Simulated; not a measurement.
## TeWO (2H monolayer (Janus)): G0W0 under other settings

Aim: change settings of a G0W0 run on TeWO (2H monolayer (Janus)) and see what moves.

Main program and level: unnamed code; G0W0 on PBE, plane waves, PAW; PAW set soft_1.

In doubt: GW ran without a cut-off Coulomb interaction for the vacuum (step 4), so the values of those runs are not to be relied on.

**1. The starting structure**

The cell holds 3 atoms: 1 W, 1 O and 1 Te. Its edges and angles: a = 3.187 Å, b = 3.187 Å, c = 29.300 Å, α = 90.0°, β = 90.0°, γ = 120.0°. Vacuum lies along c.

The structure was relaxed with PBE. The runs that relaxed it are not among those shown. Spin-orbit coupling is left out unless a step names it. The Coulomb interaction is cut off across the vacuum.

**2. The base run: 3×3×1 mesh, 232 empty bands, screening to 54 eV, PAW set soft_1 files**

Now the one-shot GW correction: screening in the RPA, then the self-energy of the levels asked for. This step takes PAW set soft_1 files.

The input, input.yaml:

```yaml
crystal:
  lattice:
    - [3.1874273731, 0.0, 0.0]
    - [-1.5937136866, 2.7603930778, 0.0]
    - [0.0, 0.0, 29.3]
  atoms:
    - { symbol: W, position: [0.3333333333, 0.6666666667, 0.5153992336] }
    - { symbol: O, position: [0.6666666667, 0.3333333333, 0.5520064464] }
    - { symbol: Te, position: [0.6666666667, 0.3333333333, 0.4479935536] }
  periodic: [true, true, false]
kpoints:
  mp_grid: { grid: [3, 3, 1] }
hamiltonian:
  xc: pbe
  pseudopotentials: { kind: paw, paw: { folder: soft_1 } }
scf:
  occupations: { method: fixed }
gw:
  n_empty_bands: 232
  ecut_chi: 54.0
  qp_bands: [v2, c2]
  qp_kpoints: band_edges
  screening: { model: contour_deformation }
```

Launch:

```bash
> dft run input.yaml --threads 8 --pin off --max-ram 17510MiB --backend cpu --events-out ev --progress --plain --runs-dir out
```

Numbers of over 12 decimals in the logs are rounded to 6 here.

Output:

```text
Engine: dft, aarch64-unknown-linux-gnu
Pseudopotentials: kind: paw
Pseudopotential: W, paw, valence charge 14, recommended cutoff 420 eV (normal), soft_1/W.paw
Pseudopotential: O, paw, valence charge 6, recommended cutoff 420 eV (normal), soft_1/O.paw
Pseudopotential: Te, paw, valence charge 16, recommended cutoff 420 eV (normal), soft_1/Te.paw
Functional definition: PBE
  parameter kappa = 0.804
  parameter beta = 0.066725
  exchange = pbe_x(kappa = kappa, mu = beta*pi^2/3)
  correlation = pbe_c(beta = beta)
Crystal: 3 atoms, lattice volume = 257.798 Å³
Basis set: ecut = 420 eV, 5113 PW (Γ)
Bands: 22, of which v1, the nominal top of the filled ones, is band 18 counted from 1 (17 counted from 0)
Symmetry: 6 space group operations
Space group: P3m1 (ITA 156), of the structure as read, at distance tolerance 6.4e-5 Å
k-points: 3 of 9 (time reversal used)
Non-local potential: W, projectors of the file, l = 0: 3, l = 1: 2, l = 2: 2, l = 3: 1
Non-local potential: O, projectors of the file, l = 0: 2, l = 1: 2, l = 2: 1
Non-local potential: Te, projectors of the file, l = 0: 2, l = 1: 2, l = 2: 2, l = 3: 1
PAW form: soft (Blöchl's): semilocal exchange-correlation on the pseudo side does not see the compensation charge
PAW one-centre angular grid: W, 590 points (default); XC on 64 Gauss nodes
PAW one-centre angular grid: O, 110 points (default); XC on 64 Gauss nodes
PAW one-centre angular grid: Te, 590 points (default); XC on 64 Gauss nodes
Initial density: superposition of atomic densities (neutral atoms: chi_scale 0, normalization atom)
Initial wavefunctions: pseudopotential atomic-orbital guess
Functional: x = pbe(κ = 0.804, μ = 0.219515), c = pbe(β = 0.066725)
SCF iter   1: F=—  HF=-17934.610038 eV  |F-HF|=—  |Δ(HF+E_count)|=         —  Δρ=4.71e-2  dr2=1.11e1  ethr=3.10e-3  ⟨swp⟩=8.0  Hψ=394  notcnv=0  defer=6
preconditioner: auto → Resta (q_TF=auto, 1.965 Å⁻¹)  ε∞=2.3  [insulator: Δε(μ)=1.801 eV  Ē_g=8.270 eV  n_scr=18 (ndim 8)  ℏωp=9.3 eV  f_vac=0.764  ε∞_Penn≈2.3  vacuum switching on, ρ_ref=5.0e-3 e/Å³]
SCF iter   2: F=—  HF=-17935.722104 eV  |F-HF|=—  |Δ(HF+E_count)|=    1.11e0  Δρ=6.83e-2  dr2=5.78e1  ethr=3.10e-3  ⟨swp⟩=6.7  Hψ=266  notcnv=0  defer=6  recentre
SCF iter   3: F=—  HF=-17933.342688 eV  |F-HF|=—  |Δ(HF+E_count)|=    2.38e0  Δρ=2.23e-2  dr2=4.52e0  ethr=3.10e-3  ⟨swp⟩=6.3  Hψ=226  notcnv=0  defer=6
SCF iter   4: F=—  HF=-17932.818925 eV  |F-HF|=—  |Δ(HF+E_count)|=   5.24e-1  Δρ=7.75e-3  dr2=2.56e-1  ethr=3.10e-3  ⟨swp⟩=3.0  Hψ=121  notcnv=0  defer=6
SCF iter   5: F=—  HF=-17932.804755 eV  |F-HF|=—  |Δ(HF+E_count)|=   1.42e-2  Δρ=6.23e-3  dr2=1.28e-1  ethr=7.12e-4  ⟨swp⟩=3.3  Hψ=163  notcnv=0  defer=5
[...]
SCF 1 converged in 13 iterations: F = -17932.787222 eV  dr2 = 3.80e-8
[...]
NSCF: frozen V_eff on 3 k-points
G₀W₀ screening: q 1/3
[... further progress lines ...]
NSCF: frozen V_eff on 1 k-points
SCF converged after 13 iterations
Free energy (F): -17932.787222 eV
Harris-Foulkes:  -17932.787222 eV  (|F-HF|=2.92e-8)
Internal energy: -17932.787222 eV  (E = F + TS)
E sigma→0 (E₀):  -17932.787222 eV
Fermi energy:    -4.600544 eV
--- Per-component energies (eV) ---
  E_band       = -1050.559407
  E_kinetic    = 760.873567
  E_local      = -80081.104427  (includes V_loc(G=0)·N_el)
  E_nonlocal   = 93.803615
  E_hartree    = 39600.385668
  E_xc         = -460.842189
  E_vxc        = -423.537920  (∫ρ·V_xc dr)
  E_paw        = -13411.513928  (= ΣΔE_a)
  E_vpaw       = -601.356601  (= ΣTr[D̂ρ^β])
  E_aug_tail   = 0.000962  (compensation charges beyond the density's cutoff)
  E_ewald      = 35565.609510
  E_smearing   = -0.000000  (= −TS)
  E_closure    = -0.000000  (closes the sum)
  Σ components = -17932.787222   (vs F -17932.787222, Δ=0.00e0)
--- Band table (eV) ---
  k-point 0: bands = [... 14 lower, -9.0547, -5.7399, -5.7399, -4.6005, -2.4555 (-2.4554°), -2.4555 (-2.4554°), -2.3532, -1.2660]
  k-point 1: bands = [... 14 lower, -9.5514, -8.0197, -6.1668, -5.8704, -3.8689, -2.5737, -1.8513, -0.8845]
  k-point 2: bands = [... 14 lower, -9.5098, -9.3319, -7.5204, -5.8357, -3.8325, -3.0329, -1.3854, -0.9912]
  ° read free of the cell's end (the report's vacuum.weakly_bound_levels)
--- G₀W₀: contour deformation, 7 samples at zero and on the imaginary axis and 1 off it, 9 q-points, 232 empty bands' worth ---
  eigenvalues of the whole cell's RPA ε∞ on this k-mesh (on a slab, of 1 + 4πα/V) = 1.1665, 4.1335, 4.1335; static W/v taken at q = 0 is 0.441173
  bands read: the sum over 250 bands ends inside a degenerate multiplet in 1 slot, whose members it reads at an even weight; the widest, k=0: bands 250 to 251 (counted from 1) at 1/2 each
  gw.qp_kpoints: band_edges: 3 of 3 stored k-points solved, in 1 pass; an edge of the gap read off the rows below is read off those points alone
    ik  band        ε_KS         Σx   Σc(E_QP)       V_xc       Z   E_QP_lin       E_QP  E_QP is
     0    17     -5.7399   -20.6699     1.4602   -19.3142  0.7140    -5.6357    -5.6354  root
     0    18     -4.6005   -20.3691     1.7576   -18.7104  0.7084    -4.5020    -4.5018  root
     0    19     -2.4555   -16.1671    -4.0675   -21.0645  0.6969    -1.6121    -1.6256  root
     0    20     -2.4555   -16.1671    -4.0675   -21.0645  0.6969    -1.6121    -1.6256  root
     1    17     -6.1668   -19.2188     1.6442   -17.6111  0.7184    -6.1303    -6.1302  root
     1    18     -5.8704   -20.3507     2.0123   -18.3610  0.7051    -5.8478    -5.8478  root
     1    19     -3.8689   -13.7668    -3.6447   -17.9807  0.7194    -3.2837    -3.2996  root
     1    20     -2.5737   -15.5429    -4.0048   -20.2473  0.7111    -1.8487    -1.8741  root
     2    17     -7.5204   -20.9077     3.0815   -17.7878  0.7086    -7.5587    -7.5587  root
     2    18     -5.8357   -18.5542     1.2467   -17.3037  0.7191    -5.8394    -5.8394  root
     2    19     -3.8325   -14.7914    -4.0911   -19.4862  0.6989    -3.1949    -3.2287  root
     2    20     -3.0329   -14.7972    -3.5955   -19.0462  0.7563    -2.3273    -2.3794  root
```

Wall time 13 s (8 threads of Arm Neoverse V1, shared host); peak memory 1.4 GiB.

This step gave:

| Quantity | Value |
| --- | --- |
| bands summed | 250 |
| plane waves in the screening matrix | 197 |
| q-points in the mesh | 9 |
| G0W0 gap on the mesh | 1.202 eV |
| k of the valence top | 0, 0, 0 |
| k of the conduction bottom | 0, 0.3333, 0 |
| starting gap on the mesh | 0.7316 eV |
| Z at the valence top | 0.7084 |
| Z at the conduction bottom | 0.7194 |
| least direct G0W0 gap on the computed points | 2.548 eV |

The gap on the mesh goes from 0.73 eV to 1.20 eV, a correction of +0.47 eV. Between the two edge states, bare exchange in place of the xc potential would open the gap by 5.87 eV, and correlation takes back 5.40 eV.

**3. Variant: taller cell**

The cell differs from the one that the last finished run ended in (c 29.300 → 41.300 Å).

input.yaml, the sections that differ from step 2:

```yaml
crystal:
  lattice:
    - [3.1874273731, 0.0, 0.0]
    - [-1.5937136866, 2.7603930778, 0.0]
    - [0.0, 0.0, 41.3]
  atoms:
    - { symbol: W, position: [0.3333333333, 0.6666666667, 0.51092488] }
    - { symbol: O, position: [0.6666666667, 0.3333333333, 0.5368956145] }
    - { symbol: Te, position: [0.6666666667, 0.3333333333, 0.4631043855] }
  periodic: [true, true, false]
gw:
  n_empty_bands: 327
  ecut_chi: 54.0
  qp_bands: [v2, c2]
  qp_kpoints: band_edges
  screening: { model: contour_deformation }
# kpoints, hamiltonian, scf: as in step 2
```

Output:

```text
[...]
Crystal: 3 atoms, lattice volume = 363.380 Å³
Basis set: ecut = 420 eV, 7171 PW (Γ)
Bands: 22, of which v1, the nominal top of the filled ones, is band 18 counted from 1 (17 counted from 0)
Symmetry: 6 space group operations
[...]
k-points: 3 of 9 (time reversal used)
[...]
SCF iter   1: F=—  HF=-17934.609603 eV  |F-HF|=—  |Δ(HF+E_count)|=         —  Δρ=3.96e-2  dr2=1.11e1  ethr=3.10e-3  ⟨swp⟩=8.7  Hψ=391  notcnv=0  defer=6
[...]
SCF iter  12: F=-17932.787045 eV  HF=-17932.787045 eV  |F-HF|=4.39e-8  |Δ(HF+E_count)|=   7.58e-8  Δρ=1.35e-6  dr2=4.85e-8  ethr=2.78e-10  ⟨swp⟩=11.7  Hψ=457  notcnv=0
SCF 1 converged in 12 iterations: F = -17932.787045 eV  dr2 = 4.85e-8
[...]
NSCF: frozen V_eff on 3 k-points
G₀W₀ screening: q 1/3
[... further progress lines ...]
[...]
SCF converged after 12 iterations
Free energy (F): -17932.787045 eV
[...]
Internal energy: -17932.787045 eV  (E = F + TS)
E sigma→0 (E₀):  -17932.787045 eV
Fermi energy:    -4.600519 eV
[...]
--- Band table (eV) ---
  k-point 0: bands = [... 14 lower, -9.0548, -5.7399, -5.7399, -4.6005, -2.4555 (-2.4555°), -2.4555 (-2.4555°), -2.3536, -1.3202]
  k-point 1: bands = [... 14 lower, -9.5514, -8.0197, -6.1668, -5.8704, -3.8690, -2.5737, -1.8513, -0.8845]
  k-point 2: bands = [... 14 lower, -9.5098, -9.3320, -7.5204, -5.8357, -3.8325, -3.0329, -1.3853, -0.9912]
  ° read free of the cell's end (the report's vacuum.weakly_bound_levels)
[...]
0    17     -5.7399   -20.6699     1.4553   -19.3142  0.7140    -5.6405    -5.6402  root
     0    18     -4.6005   -20.3690     1.7533   -18.7102  0.7084    -4.5062    -4.5059  root
     0    19     -2.4555   -16.1671    -4.0739   -21.0645  0.6969    -1.6191    -1.6320  root
     0    20     -2.4555   -16.1671    -4.0739   -21.0645  0.6969    -1.6191    -1.6320  root
     1    17     -6.1668   -19.2187     1.6403   -17.6111  0.7185    -6.1342    -6.1341  root
     1    18     -5.8704   -20.3507     2.0074   -18.3610  0.7052    -5.8527    -5.8527  root
     1    19     -3.8690   -13.7668    -3.6487   -17.9807  0.7194    -3.2882    -3.3037  root
     1    20     -2.5737   -15.5429    -4.0095   -20.2473  0.7114    -1.8538    -1.8789  root
     2    17     -7.5204   -20.9080     3.0786   -17.7880  0.7093    -7.5618    -7.5617  root
     2    18     -5.8357   -18.5541     1.2416   -17.3037  0.7191    -5.8445    -5.8445  root
     2    19     -3.8325   -14.7914    -4.0954   -19.4862  0.6989    -3.2002    -3.2330  root
     2    20     -3.0329   -14.7972    -3.6003   -19.0463  0.7560    -2.3329    -2.3842  root
```

Wall time 33 s (8 threads); peak memory 2.3 GiB.

The G0W0 gap on the mesh is 1.202 eV.

Against the base:

| setting | base | variant |
| --- | --- | --- |
| empty bands | 232 | 327 |
| cell height (Å) | 29.3 | 41.3 |

| quantity | variant | base |
| --- | --- | --- |
| starting gap on the mesh | 0.732 | 0.732 |
| G0W0 gap on the mesh | 1.202 | 1.202 |
| least direct G0W0 gap on the computed points | 2.549 | 2.548 |
| Z at the valence top | 0.708 | 0.708 |
| Z at the conduction bottom | 0.719 | 0.719 |

**4. Variant: repeated sheets, Coulomb interaction not cut**

The cell differs from the one that the last finished run ended in (c 41.300 → 27.000 Å).

input.yaml, the sections that differ from step 3:

```yaml
crystal:
  lattice:
    - [3.1874273731, 0.0, 0.0]
    - [-1.5937136866, 2.7603930778, 0.0]
    - [0.0, 0.0, 27.0]
  atoms:
    - { symbol: W, position: [0.3333333333, 0.6666666667, 0.5167110201] }
    - { symbol: O, position: [0.6666666667, 0.3333333333, 0.5564366252] }
    - { symbol: Te, position: [0.6666666667, 0.3333333333, 0.4435633748] }
  periodic: [true, true, true]
gw:
  n_empty_bands: 214
  ecut_chi: 54.0
  qp_bands: [v2, c2]
  qp_kpoints: band_edges
  screening: { model: contour_deformation }
# kpoints, hamiltonian, scf: as in step 3
```

Output:

```text
[...]
Crystal: 3 atoms, lattice volume = 237.561 Å³
Basis set: ecut = 420 eV, 4687 PW (Γ)
Bands: 22, of which v1, the nominal top of the filled ones, is band 18 counted from 1 (17 counted from 0)
Symmetry: 6 space group operations
[...]
k-points: 3 of 9 (time reversal used)
[...]
SCF iter   1: F=—  HF=-17934.606513 eV  |F-HF|=—  |Δ(HF+E_count)|=         —  Δρ=4.91e-2  dr2=1.03e1  ethr=3.10e-3  ⟨swp⟩=6.0  Hψ=300  notcnv=0  defer=5
[...]
SCF iter  13: F=-17932.794176 eV  HF=-17932.794176 eV  |F-HF|=5.76e-8  |Δ(HF+E_count)|=   1.71e-7  Δρ=2.16e-6  dr2=6.13e-8  ethr=2.78e-10  ⟨swp⟩=7.0  Hψ=301  notcnv=0
SCF 1 converged in 13 iterations: F = -17932.794176 eV  dr2 = 6.13e-8
[...]
G₀W₀ screening: q 1/3
[... further progress lines ...]
[...]
SCF converged after 13 iterations
Free energy (F): -17932.794176 eV
[...]
Internal energy: -17932.794176 eV  (E = F + TS)
E sigma→0 (E₀):  -17932.794176 eV
Fermi energy:    -0.410662 eV
[...]
--- Band table (eV) ---
  k-point 0: bands = [... 14 lower, -4.8524, -1.5417, -1.5417, -0.4107, 1.7390, 1.7390, 1.9483, 3.1513]
  k-point 1: bands = [... 14 lower, -5.3613, -3.8157, -1.9655, -1.6789, 0.3356, 1.6253, 2.3460, 3.3152]
  k-point 2: bands = [... 14 lower, -5.3194, -5.1436, -3.3216, -1.6363, 0.3651, 1.1697, 2.8129, 3.2137]
[...]
0    17     -1.5417   -20.7339     1.5454   -19.3150  0.7140    -1.4157    -1.4152  root
     0    18     -0.4107   -20.4446     1.8392   -18.7146  0.7084    -0.3018    -0.3015  root
     0    19      1.7390   -16.1389    -4.0893   -21.0642  0.6982     2.5897     2.5750  root
     0    20      1.7390   -16.1389    -4.0893   -21.0642  0.6982     2.5897     2.5750  root
     1    17     -1.9655   -19.3030     1.7320   -17.6153  0.7189    -1.9213    -1.9211  root
     1    18     -1.6789   -20.3919     2.0878   -18.3551  0.7051    -1.6279    -1.6278  root
     1    19      0.3356   -13.7141    -3.6850   -18.0049  0.7193     0.9598     0.9414  root
     1    20      1.6253   -15.5067    -4.0242   -20.2519  0.7134     2.3751     2.3463  root
     2    17     -3.3216   -20.9648     3.1526   -17.7652  0.7053    -3.3688    -3.3686  root
     2    18     -1.6363   -18.6222     1.3320   -17.3113  0.7190    -1.6152    -1.6152  root
     2    19      0.3651   -14.7629    -4.1072   -19.4884  0.6990     1.0172     0.9834  root
     2    20      1.1697   -14.7339    -3.6318   -19.0556  0.7692     1.9276     1.8596  root
```

Run time: 8.8 s. Hardware: 8 threads; peak memory 1.2 GiB.

Against the base:

| setting | base | variant |
| --- | --- | --- |
| empty bands | 232 | 214 |
| cell height (Å) | 29.3 | 27.0 |
| Coulomb cut-off | across the vacuum | none |

| quantity | variant | base |
| --- | --- | --- |
| starting gap on the mesh | 0.746 | 0.732 |
| G0W0 gap on the mesh | 1.243 | 1.202 |
| least direct G0W0 gap on the computed points | 2.569 | 2.548 |
| Z at the valence top | 0.708 | 0.708 |
| Z at the conduction bottom | 0.719 | 0.719 |

**5. Outcome**

```yaml
base: 1.20 eV, 13 s
taller_cell: 1.20 eV, 33 s
repeated_sheets_coulomb_interaction_not_cut: 1.24 eV, 8.8 s
```

**Reading.** Taller cell: the gap moves by +0.0001 eV and the time by a factor of 2.6. The variant differs from the base in empty bands and cell height together, so the change can't be laid to one of them. Repeated sheets, Coulomb interaction not cut: the gap moves by +0.04 eV; such settings are too crude to quote. The variant differs from the base in empty bands, cell height and Coulomb cut-off together, so the change can't be laid to one of them. All runs here use a coarse mesh and modest cutoffs; they test settings and are not final values. Mesh or cutoff lie under what a gap needs, so these runs test behaviour and cost; their gaps are not to be quoted. The mesh in the plane is coarse for a sheet; gap and any exciton binding can still move on denser ones. The many-body steps are scalar-relativistic: spin-orbit coupling is not in them.

[Paths, hosts, dates, memory and timing lines, banners, echoed tables and standing remarks are left out of the program output.]

[Logs are printed without paths, hosts, clocks, repeated set-up lines and the standing remarks that a program may print on its own settings, such as how far it seeks lower states.]

[Runs of the session that timed out or met a known fault of the program may be left out.]

[Cells called generated may have been cut or substituted from an entry of the Crystallography Open Database or the Materials Project.]

[Hosts, paths, dates, database ids (printed as entryN), source tags and the programs' standing remarks are cut or masked in the printed files.]
